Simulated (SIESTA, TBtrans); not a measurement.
# Green-function transport: 1 layer of Al in Ag(111), on the host's in-plane sites, first of a series, part 2 of 2

How does the conductance change along a series of junctions, the first being 1 layer of Al in Ag(111), on the host's in-plane sites? The current runs along the third cell vector; the first and last atoms are layers of the leads.

SIESTA 5.4.2 and TBtrans 5.4.2; PBE, numerical atomic orbitals (SZP), PseudoDojo norm-conserving files converted to PSML; Green functions with half-infinite leads (the session's first sound run).

So far, conductance (G₀): step 4 (transmission at zero bias, 15 atoms, case layers 1) 0.670; step 6 (2 layers of Al in Ag(111), on the host's in-plane sites, case …) 0.663; step 8 (3 layers of Al in Ag(111), on the host's in-plane sites, case …) 0.641.

**10. Transmission at zero bias, 18 atoms, case layers 4**

This step: PBE, numerical atomic orbitals (SZP), PseudoDojo norm-conserving files converted to PSML; Hamiltonian of the periodic cell between leads' self-energies (TBtrans 5.4.2).

File TBT.fdf:

```
TS.Voltage 0 eV
TBT.HS DEV.TSHS
%block TBT.k
  18 0 0 0.0
  0 18 0 0.0
  0 0 1 0.0
%endblock TBT.k
%block TBT.Contour.line
  from -1.02 eV to 1.02 eV
  delta 0.04 eV
  method mid-rule
%endblock TBT.Contour.line
TBT.T.Bulk true
TBT.DOS.Gf true
TBT.T.Eig 0
TBT.Elecs.Eta 0.0001 eV
%include DEV.fdf
```

On the command line:

```
$ OMP_NUM_THREADS=1 mpirun -n 2 tbtrans TBT.fdf > s3.tbt0.out
```

Run time: 41 s. Hardware: 2 MPI ranks of Arm Neoverse V1, shared host; peak memory 0.21 GiB.

One spin. Transmission against energy, zero at the Fermi level:

| energy (eV) | transmission |
| --- | --- |
| -1.000 | 0.516 |
| -0.960 | 0.525 |
| -0.880 | 0.542 |
| -0.840 | 0.548 |
| -0.800 | 0.556 |
| -0.720 | 0.563 |
| -0.680 | 0.564 |
| -0.640 | 0.565 |
| -0.560 | 0.577 |
| -0.520 | 0.609 |
| -0.440 | 0.613 |
| -0.400 | 0.640 |
| -0.360 | 0.650 |
| -0.280 | 0.658 |
| -0.240 | 0.666 |
| -0.200 | 0.673 |
| -0.120 | 0.677 |
| -0.080 | 0.678 |
| -0.040 | 0.680 |
| 0.000 | 0.681 |
| 0.040 | 0.667 |
| 0.080 | 0.667 |
| 0.120 | 0.666 |
| 0.200 | 0.669 |
| 0.240 | 0.670 |
| 0.280 | 0.671 |
| 0.360 | 0.671 |
| 0.400 | 0.667 |
| 0.440 | 0.654 |
| 0.520 | 0.647 |
| 0.560 | 0.645 |
| 0.640 | 0.640 |
| 0.680 | 0.680 |
| 0.720 | 0.692 |
| 0.800 | 0.693 |
| 0.840 | 0.694 |
| 0.880 | 0.697 |
| 0.920 | 0.697 |
| 0.960 | 0.692 |
| 1.000 | 0.682 |

The conductance is 0.676 G0, 0.84 % over that of the case layers 1. Per area that is a resistance of 0.00142 Ω µm², or 0.247 fΩ m² once the contact resistance of the lead's 0.8179 channels (thermal mean) is taken off.

**11. The junction at zero bias, 18 atoms, case layers 5**

This step: PBE, numerical atomic orbitals (SZP), PseudoDojo norm-conserving files converted to PSML; periodic run of the junction (SIESTA 5.4.2).

System of this step: 5 layers of Al in Ag(111), on the host's in-plane sites. The cell holds 18 atoms: 13 Ag and 5 Al. Its edges and angles: a = 2.934 Å, b = 2.934 Å, c = 42.200 Å, α = 90.0°, β = 90.0°, γ = 60.0°. Regions: left electrode layer, 3 atoms (3 Ag); scattering region, 12 atoms (7 Ag and 5 Al); right electrode layer, 3 atoms (3 Ag). The structure's axis is c.

Changed here: layers 5.

File DEV.fdf:

```
SystemLabel DEV
NumberOfAtoms 18
NumberOfSpecies 2
%block ChemicalSpeciesLabel
  1 47 Ag
  2 13 Al
%endblock ChemicalSpeciesLabel
LatticeConstant 1.0 Ang
%block LatticeVectors
  2.934493 0.000000 0.000000
  1.467247 2.541346 0.000000
  0.000000 0.000000 42.200464
%endblock LatticeVectors
AtomicCoordinatesFormat Ang
%block AtomicCoordinatesAndAtomicSpecies
  0.000000 0.000000 1.198002 1
  1.467247 0.847115 3.594005 1
  2.934493 1.694230 5.990009 1
  0.000000 0.000000 8.386013 1
  1.467247 0.847115 10.782016 1
  2.934493 1.694230 13.178020 1
  0.000000 0.000000 15.481263 2
  1.467247 0.847115 17.691747 2
  2.934493 1.694230 19.902230 2
  0.000000 0.000000 22.112714 2
  1.467247 0.847115 24.323197 2
  2.934493 1.694230 26.626441 1
  0.000000 0.000000 29.022445 1
  1.467247 0.847115 31.418448 1
  2.934493 1.694230 33.814452 1
  0.000000 0.000000 36.210455 1
  1.467247 0.847115 38.606459 1
  2.934493 1.694230 41.002463 1
%endblock AtomicCoordinatesAndAtomicSpecies
XC.Functional GGA
XC.Authors PBE
PAO.BasisSize SZP
PAO.EnergyShift 0.01 Ry
PAO.SplitNorm 0.15
Mesh.Cutoff 300 Ry
ElectronicTemperature 300 K
Spin non-polarized
MaxSCFIterations 200
SCF.MustConverge true
SCF.DM.Tolerance 0.0001
SCF.H.Tolerance 0.001 eV
SCF.Mixer.Method Pulay
SCF.Mixer.Weight 0.05
SCF.Mixer.History 10
WriteMullikenPop 1
%block kgrid.MonkhorstPack
  10 0 0 0.0
  0 10 0 0.0
  0 0 2 0.0
%endblock kgrid.MonkhorstPack
%block TS.Elecs
  Left
  Right
%endblock TS.Elecs
%block TS.Elec.Left
  HS ELEC.TSHS
  chemical-potential Left
  semi-inf-direction -A3
  electrode-position 1
  bulk true
  Eta 0.0001 eV
  Out-of-core true
  tbt.Out-of-core false
%endblock TS.Elec.Left
%block TS.Elec.Right
  HS ELEC.TSHS
  chemical-potential Right
  semi-inf-direction +A3
  electrode-position end -1
  bulk true
  Eta 0.0001 eV
  Out-of-core true
  tbt.Out-of-core false
%endblock TS.Elec.Right
%block TS.ChemPots
  Left
  Right
%endblock TS.ChemPots
%block TS.ChemPot.Left
  mu V/2
  contour.eq
    begin
      C-Left
      T-Left
    end
%endblock TS.ChemPot.Left
%block TS.Contour.C-Left
  part circle
  from -110.0 eV + V/2 to -10 kT + V/2
  points 40
  method g-legendre
%endblock TS.Contour.C-Left
%block TS.Contour.T-Left
  part tail
  from prev to inf
  points 10
  method g-fermi
%endblock TS.Contour.T-Left
%block TS.ChemPot.Right
  mu -V/2
  contour.eq
    begin
      C-Right
      T-Right
    end
%endblock TS.ChemPot.Right
%block TS.Contour.C-Right
  part circle
  from -110.0 eV - V/2 to -10 kT - V/2
  points 40
  method g-legendre
%endblock TS.Contour.C-Right
%block TS.Contour.T-Right
  part tail
  from prev to inf
  points 10
  method g-fermi
%endblock TS.Contour.T-Right
TS.Elecs.Neglect.Principal true
TS.Contours.Eq.Pole 2.5 eV
%block TS.Contours.nEq
  neq
%endblock TS.Contours.nEq
%block TS.Contour.nEq.neq
  part line
  from -|V|/2 - 5 kT to |V|/2 + 5 kT
  delta 0.02 eV
  method mid-rule
%endblock TS.Contour.nEq.neq
Diag.ParallelOverK true
SaveElectrostaticPotential true
DM.UseSaveDM true
SolutionMethod diagon
TS.HS.Save true
```

On the command line:

```
$ OMP_NUM_THREADS=1 mpirun -n 2 siesta DEV.fdf > s4.scf0.out
```

The job ended after 2.6 min (2 MPI ranks; peak memory 0.63 GiB).

Counted from each run's Fermi level, the end layer's on-site energies lie 0.027 eV from those of the bulk electrode, a small step on average.

**12. T(E) at 0 V, 18 atoms, case layers 5**

This step: PBE, numerical atomic orbitals (SZP), PseudoDojo norm-conserving files converted to PSML; Hamiltonian of the periodic cell between leads' self-energies (TBtrans 5.4.2).

TBT.fdf is that of step 10.

On the command line:

```
$ OMP_NUM_THREADS=1 mpirun -n 2 tbtrans TBT.fdf > s4.tbt0.out
```

Wall time 41 s (2 MPI ranks); peak memory 0.22 GiB.

One spin. Transmission against energy, zero at the Fermi level:

energy (eV), transmission and a bar from the least value:
```
   -1.000      0.528 
   -0.920      0.539 ##
   -0.800      0.558 ######
   -0.720      0.565 #######
   -0.600      0.571 ########
   -0.520      0.588 ############
   -0.440      0.606 ###############
   -0.320      0.622 ###################
   -0.240      0.630 ####################
   -0.160      0.639 ######################
   -0.040      0.661 ##########################
    0.000      0.668 ############################
    0.040      0.678 ##############################
    0.080      0.679 ##############################
    0.160      0.658 ##########################
    0.240      0.639 ######################
    0.320      0.642 #######################
    0.440      0.629 ####################
    0.480      0.647 ########################
    0.520      0.640 ######################
    0.600      0.613 #################
    0.720      0.621 ###################
    0.800      0.632 #####################
    0.920      0.644 #######################
    1.000      0.635 #####################
```

The conductance is 0.668 G0, within 0.5 % of that of the case layers 1. Per area that is a resistance of 0.00144 Ω µm², or 0.263 fΩ m² once the contact resistance of the lead's 0.8179 channels (thermal mean) is taken off.

**13. Self-consistent junction, 0 V, 18 atoms, case layers 6**

This step: PBE, numerical atomic orbitals (SZP), PseudoDojo norm-conserving files converted to PSML; periodic run of the junction (SIESTA 5.4.2).

System of this step: 6 layers of Al in Ag(111), on the host's in-plane sites. The cell holds 18 atoms: 12 Ag and 6 Al. Cell: a = 2.934 Å, b = 2.934 Å, c = 42.015 Å, α = 90.0°, β = 90.0°, γ = 60.0°. Regions: left electrode layer, 3 atoms (3 Ag); scattering region, 12 atoms (6 Ag and 6 Al); right electrode layer, 3 atoms (3 Ag). The structure's axis is c.

Changed here: layers 6.

Edit DEV.fdf of step 11 so:

```diff
@@ -11,3 +11,3 @@
   1.467247 2.541346 0.000000
-  0.000000 0.000000 42.200464
+  0.000000 0.000000 42.014944
 %endblock LatticeVectors
@@ -26,9 +26,9 @@
   1.467247 0.847115 24.323197 2
-  2.934493 1.694230 26.626441 1
-  0.000000 0.000000 29.022445 1
-  1.467247 0.847115 31.418448 1
-  2.934493 1.694230 33.814452 1
-  0.000000 0.000000 36.210455 1
-  1.467247 0.847115 38.606459 1
-  2.934493 1.694230 41.002463 1
+  2.934493 1.694230 26.533681 2
+  0.000000 0.000000 28.836924 1
+  1.467247 0.847115 31.232928 1
+  2.934493 1.694230 33.628932 1
+  0.000000 0.000000 36.024935 1
+  1.467247 0.847115 38.420939 1
+  2.934493 1.694230 40.816943 1
 %endblock AtomicCoordinatesAndAtomicSpecies
```

On the command line:

```
$ OMP_NUM_THREADS=1 mpirun -n 2 siesta DEV.fdf > s5.scf0.out
```

Wall time 2.9 min (2 MPI ranks); peak memory 0.64 GiB.

Counted from each run's Fermi level, the end layer's on-site energies lie 0.016 eV from those of the bulk electrode, a small step on average.

**14. T(E) at 0 V, 18 atoms, case layers 6**

This step: PBE, numerical atomic orbitals (SZP), PseudoDojo norm-conserving files converted to PSML; Hamiltonian of the periodic cell between leads' self-energies (TBtrans 5.4.2).

TBT.fdf is that of step 12.

On the command line:

```
$ OMP_NUM_THREADS=1 mpirun -n 2 tbtrans TBT.fdf > s5.tbt0.out
```

Run time: 41 s. Hardware: 2 MPI ranks; peak memory 0.23 GiB.

One spin. Transmission against energy, zero at the Fermi level:

| energy (eV) | transmission |
| --- | --- |
| -1.000 | 0.522 |
| -0.920 | 0.544 |
| -0.800 | 0.559 |
| -0.720 | 0.570 |
| -0.600 | 0.580 |
| -0.520 | 0.610 |
| -0.440 | 0.608 |
| -0.320 | 0.641 |
| -0.240 | 0.644 |
| -0.160 | 0.651 |
| -0.080 | 0.677 |
| -0.040 | 0.664 |
| 0.000 | 0.641 |
| 0.040 | 0.632 |
| 0.160 | 0.586 |
| 0.240 | 0.567 |
| 0.320 | 0.568 |
| 0.440 | 0.569 |
| 0.520 | 0.578 |
| 0.560 | 0.585 |
| 0.600 | 0.558 |
| 0.720 | 0.580 |
| 0.800 | 0.616 |
| 0.920 | 0.637 |
| 0.960 | 0.645 |
| 1.000 | 0.621 |

The conductance is 0.646 G0, 3.7 % under that of the case layers 1. Per area that is a resistance of 0.00149 Ω µm², or 0.314 fΩ m² once the contact resistance of the lead's 0.8179 channels (thermal mean) is taken off.

**15. Side by side**

The runs compared:

| case | conductance (G₀) |
| --- | --- |
| layers 1 | 0.6702 |
| layers 2 | 0.6632 |
| layers 3 | 0.6413 |
| layers 4 | 0.6759 |
| layers 5 | 0.6684 |
| layers 6 | 0.6458 |

The runs together. Table of transmission by energy, zero at the Fermi level:

| energy (eV) | layers 1 | layers 2 | layers 3 | layers 4 | layers 5 | layers 6 |
| --- | --- | --- | --- | --- | --- | --- |
| -1.000 | 0.605 | 0.563 | 0.518 | 0.516 | 0.528 | 0.522 |
| -0.920 | 0.608 | 0.579 | 0.526 | 0.535 | 0.539 | 0.544 |
| -0.800 | 0.616 | 0.580 | 0.534 | 0.556 | 0.558 | 0.559 |
| -0.680 | 0.603 | 0.577 | 0.539 | 0.564 | 0.568 | 0.575 |
| -0.600 | 0.594 | 0.574 | 0.544 | 0.567 | 0.571 | 0.580 |
| -0.520 | 0.602 | 0.606 | 0.562 | 0.609 | 0.588 | 0.610 |
| -0.400 | 0.649 | 0.663 | 0.589 | 0.640 | 0.612 | 0.643 |
| -0.280 | 0.662 | 0.666 | 0.604 | 0.658 | 0.629 | 0.641 |
| -0.200 | 0.675 | 0.675 | 0.613 | 0.673 | 0.632 | 0.645 |
| -0.120 | 0.671 | 0.675 | 0.622 | 0.677 | 0.651 | 0.665 |
| 0.000 | 0.669 | 0.663 | 0.642 | 0.681 | 0.668 | 0.641 |
| 0.120 | 0.681 | 0.651 | 0.656 | 0.666 | 0.669 | 0.627 |
| 0.200 | 0.685 | 0.642 | 0.661 | 0.669 | 0.648 | 0.569 |
| 0.280 | 0.686 | 0.633 | 0.667 | 0.671 | 0.640 | 0.567 |
| 0.400 | 0.683 | 0.626 | 0.677 | 0.667 | 0.630 | 0.569 |
| 0.520 | 0.683 | 0.623 | 0.686 | 0.647 | 0.640 | 0.578 |
| 0.600 | 0.697 | 0.629 | 0.691 | 0.639 | 0.613 | 0.558 |
| 0.680 | 0.714 | 0.658 | 0.715 | 0.680 | 0.611 | 0.569 |
| 0.800 | 0.732 | 0.655 | 0.745 | 0.693 | 0.632 | 0.616 |
| 0.880 | 0.734 | 0.644 | 0.722 | 0.697 | 0.641 | 0.622 |
| 0.920 | 0.733 | 0.639 | 0.700 | 0.697 | 0.644 | 0.637 |
| 1.000 | 0.728 | 0.629 | 0.674 | 0.682 | 0.635 | 0.621 |

**16. Trend over the series**

This step: conductance over a series of junctions (SIESTA post-processed).

The members are gathered to read the trend.

The conductance by layers:

| layers | conductance (G0 = 2e²/h, a cell) |
| --- | --- |
| 1.00 | 0.670 |
| 2.00 | 0.663 |
| 3.00 | 0.641 |
| 4.00 | 0.676 |
| 5.00 | 0.668 |
| 6.00 | 0.646 |

**17. What came out**

| Item | Value |
| --- | --- |
| conductance, layers 1 | 0.670 G₀ |
| conductance, layers 6 | 0.646 G₀ |

In words: The conductance goes from 0.670 to 0.646 G0 as the number of layers goes from 1 to 6, not monotonically: its largest value, 0.676 G0, lies at 4 and its least, 0.641 G0, at 3. In the case layers 1 the junction passes 82 % of what the lead's channels allow. The geometry stands as built, unrelaxed. The transverse mesh and the energy step were not refined, so the conductance is not shown to be converged. The film keeps the host's in-plane lattice and layer stacking, a strained phase that need not be stable. Of the session's 22 records, 8 are not shown: repeated electrode runs and relaxations, cycles of the same form as earlier ones, some side tests of settings, or summaries that rest on unsound runs.

[Logs are printed without paths, hosts, clocks, repeated set-up lines and the standing remarks that a program may print on its own settings, such as how far it seeks lower states.]

[Hosts, paths, dates, database ids (printed as entryN), source tags and the programs' standing remarks are cut or masked in the printed files.]
